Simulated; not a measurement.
# What other settings do to the phonons of RbH (model cell, started as wurtzite), part 3 of 3

Wanted: the effect of changed and faulty phonon settings on RbH (model cell, started as wurtzite).

DFT PBEsol, scalar-relativistic, plane waves, PAW.

So far, highest frequency on the path or at a solved wavevector (cm⁻¹): step 3 (the dispersion) 728; step 5 (test: SCF threshold 1e-07 eV) 728.

The structure was built from a prototype and need not be the compound's stable phase.

## (6) Test: spin polarisation on

The change under test: spin polarisation on. A non-magnetic cell should fall back to the same result. Against the base run the input also has no typed dielectric and Born tensors, no q mesh and Gaussian smearing of 0.05 eV.

Input file input.yaml:

```yaml
crystal:
  lattice:
    - [4.9545800131, 0.0, 0.0]
    - [-2.4772900065, 4.2907921565, 0.0]
    - [0.0, 0.0, 5.8899644473]
  atoms:
    - { symbol: Rb, position: [0.3333333333, 0.6666666667, -0.0625], spin: 1.0 }
    - { symbol: Rb, position: [0.6666666667, 0.3333333333, 0.4375] }
    - { symbol: H, position: [0.3333333333, 0.6666666667, 0.4375] }
    - { symbol: H, position: [0.6666666667, 0.3333333333, 0.9375] }
kpoints:
  mp_grid: { grid: [6, 6, 4] }
hamiltonian:
  xc: pbesol
scf:
  occupations: { method: gaussian, width: 0.05 }
output:
  eigenvalues: true
  populations: true
magnetization:
  spin_polarized: true
phonons:
  method: dfpt
```

Run with:

```console
> dft run input.yaml --threads 4 --pin off --max-ram 7168MiB --backend cpu --events-out ev --progress --plain --runs-dir out
```

Numbers of over 12 decimals in the logs are rounded to 6 here.

The program printed:

```text
zone centre: on kpoints.mp_grid the ground state, and the responses unless they are solved on pairs of k-points, stand on 39 of the mesh's 144 k-points, reduced under 4 symmetry operations, with k and −k counted as one. Each operation leaves every solved displacement unchanged or reverses it
[...]
Crystal: 4 atoms, lattice volume = 125.215 Å³
Basis set: ecut = 420 eV, 2449 PW (Γ), exchange–correlation on 72×72×80 points (8 copies of the dense FFT grid, shifted against one another)
Bands: 15, of which v1, the nominal top of the filled ones, is band 10 counted from 1 (9 counted from 0)
Symmetry: 12 space group operations
[...]
k-points: 21 of 144 (time reversal used)
[...]
Starting moments: Σ|m| = 1 μB on 1 of 4 sites
[...]
SCF 1 converged in 13 iterations: F = -6465.802610 eV  dr2 = 2.05e-12
[...]
Bands: 14, of which v1, the nominal top of the filled ones, is band 10 counted from 1 (9 counted from 0)
Symmetry: 24 space group operations
k-points: 39 of 144 (irreducible under 4 space group operations, time reversal used)
[...]
Stability of the state it starts from, as read at its close in the collinear treatment: not read negative (Ritz values of 1 − χ₀K, real part plus size of imaginary part, from 0.75 to 0.85, by its mixing steps under the symmetry group of the SCF that read it); its run was given moments
[...]
SCF iter   1: F=—  HF=-6465.802608 eV  |F-HF|=—  |Δ(HF+E_count)|=         —  Δρ=5.87e-7 (↑5.87e-7 ↓5.87e-7)  dr2=5.17e-10  dr2_m=0.00e0  M=0.000 μB ∫|m|=0.000 μB  β_m=0.30  ethr=1.04e-6  ⟨swp⟩=3.2  Hψ=5065  notcnv=0
eigensolver tolerance schedule: the retry pair's looser diagonalisation over-reported the residual by 401579.48 of it (diagonalisation noise at an unbounded share of the residual, at the tolerance the schedule requests for it); recorded, not acted on — ethr = c·dr2/N_el stays at c = 1.0e-1
[...]
spin=Collinear: Resta preconditioning applied to the charge; magnetization (m = ρ↑ − ρ↓) channel mixes plain (no charge-response kernel on spin).
SCF iter   2: F=—  HF=-6465.802610 eV  |F-HF|=—  |Δ(HF+E_count)|=   2.89e-6  Δρ=1.71e-7 (↑1.71e-7 ↓1.71e-7)  dr2=4.49e-11  dr2_m=0.00e0  M=0.000 μB ∫|m|=0.000 μB  β_m=0.27  ethr=2.58e-12  ⟨swp⟩=4.6  Hψ=1708  notcnv=0
[...]
SCF iter   4: F=-6465.802610 eV  HF=-6465.802610 eV  |F-HF|=1.82e-12  |Δ(HF+E_count)|=  7.28e-12  Δρ=5.02e-8 (↑5.02e-8 ↓5.02e-8)  dr2=4.21e-12  dr2_m=0.00e0  M=0.000 μB ∫|m|=0.000 μB  ethr=1.00e-12  ⟨swp⟩=4.0  Hψ=2416  notcnv=0
SCF 2 converged in 4 iterations: F = -6465.802610 eV  dr2 = 4.21e-12
[...]
SCF converged after 4 iterations
Magnetization: 0.0000 μB (10.0000 up, 10.0000 down)
Absolute magnetization: 0.0000 μB (∫|ρ↑−ρ↓|)
[...]
Per-site moments (μB) at R_I (Å): [(0.0, 1.179968), (0.0, 1.179968), (0.0, 1.179968), (0.0, 1.179968)]
Free energy (F): -6465.802610 eV
[...]
Internal energy: -6465.802610 eV  (E = F + TS)
E sigma→0 (E₀):  -6465.802610 eV
Fermi energy:    2.955103 eV
[...]
--- Band table (eV; the first three rows and the last of 78) ---
  k-point 0 ↑: bands = [... 6 lower, -8.6344, -8.5130, -0.2673, 0.8351, 6.4102, 6.9527, 6.9527, 7.0089]
  k-point 1 ↑: bands = [... 6 lower, -8.6574, -8.6000, 0.0375, 0.8701, 6.3791, 6.4362, 6.7411, 6.7411]
  k-point 2 ↑: bands = [... 6 lower, -8.7131, -8.7131, 0.6319, 0.6319, 6.1337, 6.1337, 6.7846, 6.7846]
  k-point 38 ↓: bands = [... 6 lower, -8.5707, -8.5707, 1.2958, 1.2958, 4.8340, 4.8340, 6.4184, 6.4184]
[...]
ASR residual: 1.917e-4 → 0.000e0 eV/Å²; symmetrization residual: 1.201e-6 eV/Å²
  ASR residual per site (eV/Å²): 1.92e-4 1.92e-4 5.76e-5 5.76e-5
[...]
non-analytic LO–TO correction: not included (Born effective charges unavailable; polar crystals: no LO–TO splitting at Γ)
--- Löwdin populations: 4 sites ---
  site symbol       q [e]    m [muB]
     0     Rb      8.3564     0.0000
     1     Rb      8.3564     0.0000
     2      H      1.5898     0.0000
     3      H      1.5898     0.0000
  spilling = 0.005376 (of n_electrons = 20.000000)
```

Run time: 22 s. Hardware: 4 threads of Intel Xeon Platinum 8488C (Sapphire Rapids), shared host; peak memory 0.71 GiB.

Numbers from this step:

```yaml
gap_by_spin: 3.152, 3.152 eV
sum_rule_residual_before_enforcement: 1.92e-4 eV/Å²
highest_optical_mode_at_the_zone_centre_no_lo_to_term: 567.8 cm⁻¹
```

Without the LO-TO term. Patterns of degenerate modes are one choice out of their space. Modes at Γ, with each element's share of the kinetic energy:

```tsv
mode	frequency (cm⁻¹)	symmetry	Rb %	H %
1	0.0	acoustic	99	1
2	0.0	acoustic	99	1
3	0.0	acoustic	99	1
4	54.7	E2g	99	1
5	54.7	E2g	99	1
6	86.3	B1g	100	0
7	440.2	A2u	1	99
8	513.4	E1u	1	99
9	513.4	E1u	1	99
10	524.4	E2g	1	99
11	524.4	E2g	1	99
12	567.8	B1g	0	100
```

With spin polarisation on the modes at Γ move by less than 0.1 cm⁻¹.

## (7) Outcome

| Item | Value |
| --- | --- |
| highest optical mode at the zone centre (no LO-TO term), base | 568 cm⁻¹ |
| lowest optical zone-centre mode, base | 54.7 cm⁻¹ |
| highest optical mode at the zone centre (no LO-TO term), SCF threshold 1e-07 eV | 568 cm⁻¹ |
| lowest optical zone-centre mode, SCF threshold 1e-07 eV | 54.7 cm⁻¹ |
| highest optical mode at the zone centre (no LO-TO term), spin polarisation on | 568 cm⁻¹ |
| lowest optical zone-centre mode, spin polarisation on | 54.7 cm⁻¹ |

Of the tests that ran, the largest move (180.6 cm⁻¹) comes with Fermi-Dirac smearing 1 eV. With Fermi-Dirac smearing 1 eV the modes on the same q mesh, paired by rank, move by up to 180.6 cm⁻¹, and the result is not to be trusted. With SCF threshold 1e-07 eV the modes on the same q mesh, paired by rank, move by less than 0.1 cm⁻¹. With spin polarisation on the modes at Γ move by less than 0.1 cm⁻¹. The relaxed cell left the space group of the starting entry, even within 0.1 Å, so it may not be the phase that the entry, or a measurement on it, describes. The program warns that the interpolation holds no quadrupole term, so branches close to Γ can be off in this crystal. The starting cell was built on a prototype and not taken from a measurement, so the phase need not exist. These are harmonic frequencies at zero temperature: anharmonic shifts, linewidths and thermal expansion are left out.

[Logs are printed without paths, hosts, clocks, repeated set-up lines and the standing remarks that a program may print on its own settings, such as how far it seeks lower states.]

[Hosts, paths, dates, database ids (printed as entryN), source tags and the programs' standing remarks are cut or masked in the printed files.]
